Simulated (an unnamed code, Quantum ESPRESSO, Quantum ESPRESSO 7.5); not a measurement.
# 1T-SbSBr, 1 layer: response to a perpendicular field

Aim: how 1T-SbSBr, 1 layer screens a field along its normal, and what the field does to its bands.

Method: plane-wave DFT, PBE, GBRV ultrasoft pseudopotentials (geometry and cross-check by the unnamed code with PAW datasets; geometry under PBE), in Quantum ESPRESSO 7.5.

### 1. Set-up

The cell holds 3 atoms: 1 Br, 1 Sb and 1 S. Cell: a = 4.056 Å, b = 4.056 Å, c = 19.802 Å, α = 90.0°, β = 90.0°, γ = 120.0°. It derives from SbSBr. Vacuum lies along c.

This sheet is a model structure: its symmetry is held, and its stability is not tested here.

### 2. Geometry from the unnamed code

A relaxation in the unnamed code fixes the structure of this slab for the runs on it.

input.yaml reads:

```yaml
crystal:
  lattice:
    - [4.05625, 0.0, 0.0]
    - [-2.028125, 3.5128155441, 0.0]
    - [0.0, 0.0, 19.8017541666]
  atoms:
    - { symbol: Br, position: [0.6666666667, 0.3333333333, 0.4292548998] }
    - { symbol: Sb, position: [0.0, 0.0, 0.5096170335] }
    - { symbol: S, position: [0.3333333333, 0.6666666667, 0.5707451002] }
kpoints:
  mp_grid: { grid: [12, 12, 1] }
hamiltonian:
  xc: pbe
scf:
  occupations: { method: fermi_dirac, width: 0.05 }
  convergence: { dr2_threshold: 1.0e-08 }
efield:
  axis: 3
  dipole_correction: true
  ramp_position: 0.97
  ramp_width: 0.04
relax:
  f_tol: 0.01
  cell: { fix: [c, alpha, beta] }
output:
  write_potential: true
  write_density: true
  volumetric_format: npy
```

Launch:

```bash
$ dft run input.yaml --threads 4 --pin off --max-ram 8192MiB --backend cpu --events-out ev --progress --plain --runs-dir out
```

Numbers of over 12 decimals in the logs are rounded to 6 here.

What it wrote:

```text
Warning: relax.cell: scf.convergence.dr2_threshold = 1e-8 eV is looser than the 3e-10 eV advised for a relaxation that steers and ends on the stress (1e-10 eV for each atom of the cell: 3). What an SCF threshold leaves in a stress goes as its square root, and in the free energy as the threshold itself, and one threshold admits the most on a small cell: [figures from the program's tests cut] Set scf.convergence.dr2_threshold to 3e-10 eV or tighter. The threshold is an SCF's pass mark: one that does not reach it within its budget of iterations ends unconverged, or closes short of it on a stop that the run arms, and scf.convergence.dr2_threshold's page says what that costs each kind of run
Engine: dft, x86_64-unknown-linux-gnu
Pseudopotentials: kind: paw
Pseudopotential: Br, paw, valence charge 7, recommended cutoff 420 eV (normal), Br.paw
Pseudopotential: Sb, paw, valence charge 15, recommended cutoff 420 eV (normal), Sb.paw
Pseudopotential: S, paw, valence charge 6, recommended cutoff 420 eV (normal), S.paw
Functional definition: PBE
  parameter kappa = 0.804
  parameter beta = 0.066725
  exchange = pbe_x(kappa = kappa, mu = beta*pi^2/3)
  correlation = pbe_c(beta = beta)
Crystal: 3 atoms, lattice volume = 282.152 Å³
Basis set: ecut = 420 eV, 5539 PW (Γ), exchange–correlation on 60×60×270 points (8 copies of the dense FFT grid, shifted against one another)
Bands: 18, of which v1, the nominal top of the filled ones, is band 14 counted from 1 (13 counted from 0)
Symmetry: 6 space group operations
Space group: P3m1 (ITA 156), of the structure as read, at distance tolerance 6.6e-5 Å
k-points: 19 of 144 (time reversal used)
Non-local potential: Br, projectors of the file, l = 0: 2, l = 1: 2, l = 2: 2
Non-local potential: Sb, projectors of the file, l = 0: 2, l = 1: 2, l = 2: 2, l = 3: 2
Non-local potential: S, projectors of the file, l = 0: 2, l = 1: 2, l = 2: 2
PAW form: soft (Blöchl's): semilocal exchange-correlation on the pseudo side does not see the compensation charge
PAW one-centre angular grid: Br, 110 points (default); XC on 64 Gauss nodes
PAW one-centre angular grid: Sb, 590 points (default); XC on 64 Gauss nodes
PAW one-centre angular grid: S, 110 points (default); XC on 64 Gauss nodes
Initial density: superposition of atomic densities (neutral atoms: chi_scale 0, normalization atom), corrected by the library's trained network
Initial wavefunctions: pseudopotential atomic-orbital guess
Functional: x = pbe(κ = 0.804, μ = 0.219515), c = pbe(β = 0.066725)
SCF iter   1: F=—  HF=-10170.595137 eV  |F-HF|=—  |Δ(HF+E_count)|=         —  Δρ=1.09e-3  dr2=1.23e-2  ethr=1.77e-3  p=-0.016 e·Å  D=-1.05e-2 V/Å  ΔV_dip=0.21 eV  dr2_dipole=2.97e-4  V_vac-E_F(+/−)=5.26/5.05 eV  ⟨swp⟩=8.9  Hψ=2254  notcnv=0
efield: sawtooth ramp at fractional position 0.9700 (set: `efield.ramp_position`, or a place that a band, a saddle search or an elastic batch's reference lends), width 0.0400; the density the first Hamiltonian is built on has a dipole p = -0.016 e·Å; the dipole correction subtracts the counter field D = -1.05e-2 V/Å, which shifts the + side's vacuum level by +0.21 eV against the − side's; the planar-averaged density in the ramp window peaks in size at 5.0e-6 e/Å³
preconditioner: auto → Resta (q_TF=auto, 1.856 Å⁻¹)  ε∞=1.9  [insulator: Δε(μ)=0.727 eV  Ē_g=9.714 eV  σ=0.050 eV  W_gap=1.00  n_scr=28 (ndim 8)  ℏωp=9.4 eV  f_vac=0.682  D(μ)=0.00/eV (n_scr^D=0)  ε∞_Penn≈1.9  vacuum switching on, ρ_ref=6.8e-3 e/Å³]
SCF iter   2: F=—  HF=-10170.594430 eV  |F-HF|=—  |Δ(HF+E_count)|=   7.08e-4  Δρ=5.64e-4  dr2=1.49e-3  ethr=4.39e-5  p=-0.029 e·Å  D=-1.84e-2 V/Å  ΔV_dip=0.36 eV  dr2_dipole=4.33e-5  V_vac-E_F(+/−)=5.50/5.14 eV  ⟨swp⟩=2.6  Hψ=792  notcnv=0
SCF iter   3: F=—  HF=-10170.594765 eV  |F-HF|=—  |Δ(HF+E_count)|=   3.36e-4  Δρ=2.45e-4  dr2=3.27e-4  ethr=5.31e-6  p=-0.034 e·Å  D=-2.19e-2 V/Å  ΔV_dip=0.43 eV  dr2_dipole=1.23e-5  V_vac-E_F(+/−)=5.59/5.15 eV  ⟨swp⟩=2.7  Hψ=521  notcnv=0
SCF iter   4: F=—  HF=-10170.595116 eV  |F-HF|=—  |Δ(HF+E_count)|=   3.50e-4  Δρ=1.16e-4  dr2=1.71e-4  ethr=1.17e-6  p=-0.039 e·Å  D=-2.51e-2 V/Å  ΔV_dip=0.50 eV  dr2_dipole=2.50e-5  V_vac-E_F(+/−)=5.68/5.18 eV  ⟨swp⟩=2.6  Hψ=586  notcnv=0
SCF iter   5: F=—  HF=-10170.595107 eV  |F-HF|=—  |Δ(HF+E_count)|=   9.19e-6  Δρ=7.95e-5  dr2=1.00e-4  ethr=6.11e-7  p=-0.038 e·Å  D=-2.43e-2 V/Å  ΔV_dip=0.48 eV  dr2_dipole=2.05e-5  V_vac-E_F(+/−)=5.67/5.19 eV  ⟨swp⟩=2.0  Hψ=397  notcnv=0
SCF iter   6: F=—  HF=-10170.595099 eV  |F-HF|=—  |Δ(HF+E_count)|=   7.34e-6  Δρ=3.41e-5  dr2=1.33e-5  ethr=3.58e-7  p=-0.038 e·Å  D=-2.47e-2 V/Å  ΔV_dip=0.49 eV  dr2_dipole=2.28e-6  V_vac-E_F(+/−)=5.68/5.19 eV  ⟨swp⟩=1.0  Hψ=342  notcnv=0
SCF iter   7: F=—  HF=-10170.595123 eV  |F-HF|=—  |Δ(HF+E_count)|=   2.33e-5  Δρ=7.85e-6  dr2=5.55e-7  ethr=4.75e-8  p=-0.039 e·Å  D=-2.48e-2 V/Å  ΔV_dip=0.49 eV  dr2_dipole=6.99e-8  V_vac-E_F(+/−)=5.68/5.19 eV  ⟨swp⟩=1.6  Hψ=356  notcnv=0
SCF iter   8: F=—  HF=-10170.595150 eV  |F-HF|=—  |Δ(HF+E_count)|=   2.72e-5  Δρ=1.40e-6  dr2=1.13e-8  ethr=1.98e-9  p=-0.039 e·Å  D=-2.48e-2 V/Å  ΔV_dip=0.49 eV  dr2_dipole=6.19e-10  V_vac-E_F(+/−)=5.69/5.19 eV  ⟨swp⟩=2.5  Hψ=496  notcnv=0
SCF iter   9: F=-10170.595150 eV  HF=-10170.595150 eV  |F-HF|=7.19e-10  |Δ(HF+E_count)|=   6.06e-9  Δρ=3.29e-7  dr2=9.48e-10  ethr=3.57e-11  p=-0.039 e·Å  D=-2.48e-2 V/Å  ΔV_dip=0.49 eV  dr2_dipole=1.05e-10  V_vac-E_F(+/−)=5.69/5.19 eV  ⟨swp⟩=9.2  Hψ=2306  notcnv=0
SCF 1 converged in 9 iterations: F = -10170.595150 eV  dr2 = 9.48e-10
  greatest PAW one-centre occupation: 0.996 electrons in one spin orbital (limit 2), on the Sb atom at site 1 (counted from 0), in its partial waves of l = 2
relax step   1: F+E_penalty+E_count = -10170.59514976 eV  Δ(F+E_penalty+E_count) = +0.000e0 eV  max|allowed force component| = 1.708e0 eV/Å  Δτ_max = 0.0000 Å  P = +1.689 GPa  Ω = 282.152 Å³  fix = [c, alpha, beta]  reactions: c +2.188 GPa  (9 SCF iters, accepted)
Crystal: 3 atoms, lattice volume = 284.780 Å³
Initial density: handed on by an earlier stage of this run
Initial wavefunctions: those handed on with the density
iter 1 solved again at ethr=9.36e-4 eV; its pass at ethr=3.10e-3 eV (dr2=2.62e-1 eV) is discarded
SCF iter   1: F=—  HF=-10170.936001 eV  |F-HF|=—  |Δ(HF+E_count)|=         —  Δρ=3.76e-3  dr2=2.77e-1  ethr=9.36e-4  p=-0.039 e·Å  D=-2.48e-2 V/Å  ΔV_dip=0.49 eV  dr2_dipole=5.74e-2  V_vac-E_F(+/−)=5.69/5.20 eV  ⟨swp⟩=1.0  Hψ=2398  notcnv=0
[...]
SCF iter   7: F=—  HF=-10170.923263 eV  |F-HF|=—  |Δ(HF+E_count)|=   2.63e-5  Δρ=4.31e-6  dr2=1.01e-7  ethr=9.31e-9  p=0.005 e·Å  D=3.23e-3 V/Å  ΔV_dip=-0.06 eV  dr2_dipole=4.06e-11  V_vac-E_F(+/−)=5.48/5.54 eV  ⟨swp⟩=2.0  Hψ=484  notcnv=0
SCF iter   8: F=-10170.923263 eV  HF=-10170.923263 eV  |F-HF|=3.87e-9  |Δ(HF+E_count)|=   4.15e-9  Δρ=1.18e-6  dr2=3.09e-9  ethr=3.57e-11  p=0.005 e·Å  D=3.23e-3 V/Å  ΔV_dip=-0.06 eV  dr2_dipole=5.81e-11  V_vac-E_F(+/−)=5.48/5.54 eV  ⟨swp⟩=8.0  Hψ=2598  notcnv=0
SCF 3 converged in 8 iterations: F = -10170.923263 eV  dr2 = 3.09e-9
relax step   3: F+E_penalty+E_count = -10170.92326344 eV  Δ(F+E_penalty+E_count) = -2.867e-2 eV  max|allowed force component| = 1.110e-1 eV/Å  Δτ_max = 0.0864 Å  P = -0.140 GPa  Ω = 276.521 Å³  energy of the carried Pulay correction = +2.123e-4 eV  fix = [c, alpha, beta]  reactions: c -0.044 GPa  (8 SCF iters, accepted)
[...]
relax step   4: F+E_penalty+E_count = -10170.92536499 eV  Δ(F+E_penalty+E_count) = -2.102e-3 eV  max|allowed force component| = 3.424e-2 eV/Å  Δτ_max = 0.0104 Å  P = -0.060 GPa  Ω = 274.131 Å³  energy of the carried Pulay correction = +3.037e-4 eV  fix = [c, alpha, beta]  reactions: c -0.039 GPa  (7 SCF iters, accepted)
[...]
relax step   5: F+E_penalty+E_count = -10170.92563795 eV  Δ(F+E_penalty+E_count) = -2.730e-4 eV  max|allowed force component| = 5.660e-3 eV/Å  Δτ_max = 0.0013 Å  P = -0.003 GPa  Ω = 273.155 Å³  energy of the carried Pulay correction = +3.413e-4 eV  fix = [c, alpha, beta]  reactions: c -0.004 GPa  (6 SCF iters, accepted)
Basis set: ecut = 420 eV, 5383 PW (Γ), exchange–correlation on 54×54×270 points (8 copies of the dense FFT grid, shifted against one another)
Initial wavefunctions: pseudopotential atomic-orbital guess (no wavefunctions were taken with the density)
iter 1 solved again at ethr=3.73e-6 eV; its pass at ethr=3.10e-3 eV (dr2=1.04e-3 eV) is discarded
SCF iter   1: F=—  HF=-10170.925313 eV  |F-HF|=—  |Δ(HF+E_count)|=         —  Δρ=1.29e-5  dr2=8.02e-8  ethr=3.73e-6  p=0.009 e·Å  D=5.72e-3 V/Å  ΔV_dip=-0.11 eV  dr2_dipole=2.14e-9  V_vac-E_F(+/−)=5.41/5.52 eV  ⟨swp⟩=3.0  Hψ=3208  notcnv=0
efield: sawtooth ramp at fractional position 0.9700 (set: `efield.ramp_position`, or a place that a band, a saddle search or an elastic batch's reference lends), width 0.0400; the density the first Hamiltonian is built on has a dipole p = 0.009 e·Å; the dipole correction subtracts the counter field D = 5.72e-3 V/Å, which shifts the + side's vacuum level by -0.11 eV against the − side's; the planar-averaged density in the ramp window peaks in size at 3.4e-8 e/Å³
eigensolver tolerance schedule: the retry pair's looser diagonalisation over-reported the residual by 13009.30 of it (diagonalisation noise at an unbounded share of the residual, at the tolerance the schedule requests for it); recorded, not acted on — ethr = c·dr2/N_el stays at c = 1.0e-1
preconditioner: auto → Resta (q_TF=auto, 1.866 Å⁻¹)  ε∞=2.1  [insulator: Δε(μ)=1.410 eV  Ē_g=9.183 eV  σ=0.050 eV  W_gap=1.00  n_scr=28 (ndim 8)  ℏωp=9.5 eV  f_vac=0.657  D(μ)=0.00/eV (n_scr^D=0)  ε∞_Penn≈2.1  vacuum switching on, ρ_ref=6.1e-3 e/Å³]
SCF iter   2: F=—  HF=-10170.925309 eV  |F-HF|=—  |Δ(HF+E_count)|=   3.71e-6  Δρ=7.62e-6  dr2=1.23e-7  ethr=2.86e-10  p=0.009 e·Å  D=5.73e-3 V/Å  ΔV_dip=-0.11 eV  dr2_dipole=2.49e-8  V_vac-E_F(+/−)=5.41/5.52 eV  ⟨swp⟩=4.0  Hψ=996  notcnv=0
SCF iter   3: F=—  HF=-10170.925309 eV  |F-HF|=—  |Δ(HF+E_count)|=   3.51e-8  Δρ=5.10e-6  dr2=1.09e-7  ethr=2.86e-10  p=0.009 e·Å  D=5.70e-3 V/Å  ΔV_dip=-0.11 eV  dr2_dipole=2.50e-8  V_vac-E_F(+/−)=5.41/5.52 eV  ⟨swp⟩=2.2  Hψ=416  notcnv=0
SCF iter   4: F=-10170.925309 eV  HF=-10170.925309 eV  |F-HF|=2.68e-9  |Δ(HF+E_count)|=   1.58e-8  Δρ=1.34e-6  dr2=9.14e-10  ethr=3.57e-11  p=0.009 e·Å  D=5.71e-3 V/Å  ΔV_dip=-0.11 eV  dr2_dipole=3.80e-12  V_vac-E_F(+/−)=5.41/5.52 eV  ⟨swp⟩=10.2  Hψ=2671  notcnv=0
SCF 6 converged in 4 iterations: F = -10170.925309 eV  dr2 = 9.14e-10
relax step   6: F+E_penalty+E_count = -10170.92530892 eV  Δ(F+E_penalty+E_count) = +3.290e-4 eV  max|allowed force component| = 5.712e-3 eV/Å  Δτ_max = 0.0000 Å  P = -0.003 GPa  Ω = 273.155 Å³  fix = [c, alpha, beta]  reactions: c -0.004 GPa  stress off target by 3.00e-3 GPa on what of the cell is left free  SCF on the basis re-selected at this cell (its energy is not comparable with the rows above)  (4 SCF iters)
basis re-selected at this cell: Δ(F+E_penalty+E_count) = +3.290e-4 eV, ΔP = +0.000 GPa vs the last step (what re-selecting the basis moved, of the pressure what is left beyond the Pulay correction that the steps carried, after the strain that the cell walked since its last selection, with what the two solves' SCF thresholds leave and, on support functions, any second-order correction that the steps lacked; it is no measure of the basis error at this ecutwfc). The dense FFT grid was sized anew with the basis: this SCF ran on 27×27×135 points, the steps before it on 30×30×135, so part of this shift can come from that change (see relax.cell in the input reference). [rest of the remark cut]
SCF converged after 4 iterations
Free energy (F): -10170.925309 eV
Harris-Foulkes:  -10170.925309 eV  (|F-HF|=2.68e-9)
Internal energy: -10170.925309 eV  (E = F + TS)
E sigma→0 (E₀):  -10170.925309 eV
Entropy (-TS):   -0.000000 eV (-0.000 meV/atom)
Fermi energy:    -1.895544 eV
Dipole field:    D = 0.005714 V/Å  (p = 0.008626 e·Å, saw-weighted, corrected)
Work function:   Φ+ = 5.4071 eV   Φ− = 5.5203 eV
Levels:          The Fermi level and band energies are counted from a zero that moves with the ramp; work functions are not
--- Per-component energies (eV) ---
  E_band       = -460.082730
  E_kinetic    = 443.160254
  E_local      = -12353.427994  (includes V_loc(G=0)·N_el)
  E_nonlocal   = 459.333627
  E_hartree    = 5890.989516
  E_xc         = -498.448063
  E_vxc        = -284.894058  (∫ρ·V_xc dr)
  E_paw        = -7419.664576  (= ΣΔE_a)
  E_vpaw       = -506.191713  (= ΣTr[D̂ρ^β])
  E_aug_tail   = -0.000000  (compensation charges beyond the density's cutoff)
  E_efield     = 0.000025  (sawtooth field / dipole correction)
  E_vefield    = -0.041312  (∫n·V_field dr)
  E_ewald      = 3307.131903
  E_smearing   = -0.000000  (= −TS)
  E_closure    = 0.000000  (closes the sum)
  Σ components = -10170.925309   (vs F -10170.925309, Δ=0.00e0)
--- Forces (eV/Å), atoms counted from 1 ---
  atom   1  Br     0.00000000    -0.00000000     0.00453189
  atom   2  Sb    -0.00000000    -0.00000000    -0.00571157
  atom   3  S      0.00000000     0.00000000     0.00118092
  max |Σ_I F_I| component: 1.24e-6 eV/Å
--- Stress (GPa, compression-positive) ---
       -0.002997       0.000000       0.000000
        0.000000      -0.002997       0.000000
        0.000000       0.000000      -0.004224
  P = ⅓ Tr σ = -0.0034 GPa (-0.034 kbar)
--- Band table (eV; the first three rows and the last of 19) ---
  k-point 0: bands = [... 10 lower, -4.4390, -3.9416, -3.9416, -3.1782, -1.2701, -0.1101, -0.1101, 3.0360]
  k-point 1: bands = [... 10 lower, -4.5041, -4.1541, -3.9155, -2.9120, -1.0164, -0.1312, 0.0048, 3.1429]
  k-point 2: bands = [... 10 lower, -4.7739, -4.3469, -3.9164, -2.6924, -0.7153, 0.1695, 0.2845, 3.3270]
  k-point 18: bands = [... 10 lower, -6.2105, -4.5142, -4.2890, -2.9476, 0.6184, 0.9118, 1.3629, 4.7867]
--- Relaxed structure (5 steps of the walk, 5 accepted, 1 SCFs on fresh bases) ---
  F+E_penalty+E_count = -10170.92530892 eV   max|allowed force component| = 5.712e-3 eV/Å   (the final SCF, on the basis selected at the relaxed cell)
  cell:  # Å, volume = 273.1552 Å³
    - [3.991054, 0, 0]
    - [-1.995527, 3.456354, 0]
    - [0, 0, 19.8017541666]
  atoms:
    - { symbol: Br, position: [0.666667, 0.333333, 0.414810] }
    - { symbol: Sb, position: [1.0630095810951513e-18, 0, 0.512559] }
    - { symbol: S, position: [0.333333, 0.666667, 0.582248] }
```

Wall time 12 s (4 threads of AMD EPYC 9R14 (Zen 4), shared host); peak memory 0.64 GiB; 42 s of CPU time.

Step by step:

```
step  energy less that of the first step (eV)  largest force component (eV/Å)  pressure (GPa)  volume (Å³)
   1                                   0.0000                          1.7079            1.69       282.15
   2                                  -0.2994                          0.2794            0.06       284.78
   3                                  -0.3281                          0.1110           -0.14       276.52
   4                                  -0.3302                          0.0342           -0.06       274.13
   5                                  -0.3305                          0.0057            0.00       273.16
  6*                                  -0.3302                          0.0057            0.00       273.16
```

Relaxation steps marked * repeat the geometry before them on a plane-wave basis chosen anew for their cell, so energy and pressure can jump there.

```
cell as run  before  after  change
      a (Å)   4.056  3.991  -1.6 %
      b (Å)   4.056  3.991  -1.6 %
```

The atoms that moved most (Å, along periodic axes as changes of fractional coordinates times the final cell, across vacuum about the mean position):

```
atom     dx     dy      dz  length
 Br1  0.000  0.000  -0.286   0.286
  S3  0.000  0.000   0.228   0.228
 Sb2  0.000  0.000   0.058   0.058
```

Final coordinates:

```xyz
3
Lattice="3.9911 0.0000 0.0000 -1.9955 3.4564 0.0000 0.0000 0.0000 19.8018" Properties=species:S:1:pos:R:3
Br    1.9955    1.1521    8.2140
Sb    0.0000    0.0000   10.1496
S     0.0000    2.3042   11.5295
```

Read from the output:

* free energy: -10170.9253 eV
* Fermi energy: -1.896 eV
* gap by band count: 1.410 eV
* symmetry operations: 6
* dipole along the normal: 0.008626 e·Å
* vacuum level at the upper face over a Fermi level inside the gap: 5.407 eV
* vacuum level at the lower face over a Fermi level inside the gap: 5.520 eV

[end of part 1 of 6]

[Logs are printed without paths, hosts, clocks, repeated set-up lines and the standing remarks that a program may print on its own settings, such as how far it seeks lower states.]

[Hosts, paths, dates, database ids (printed as entryN), source tags and the programs' standing remarks are cut or masked in the printed files.]

[Maps of the electrostatic potential energy from the unnamed code leave out the sawtooth potential of an applied field or a dipole correction, so their vacuum need not be flat; planar profiles and work functions include it.]
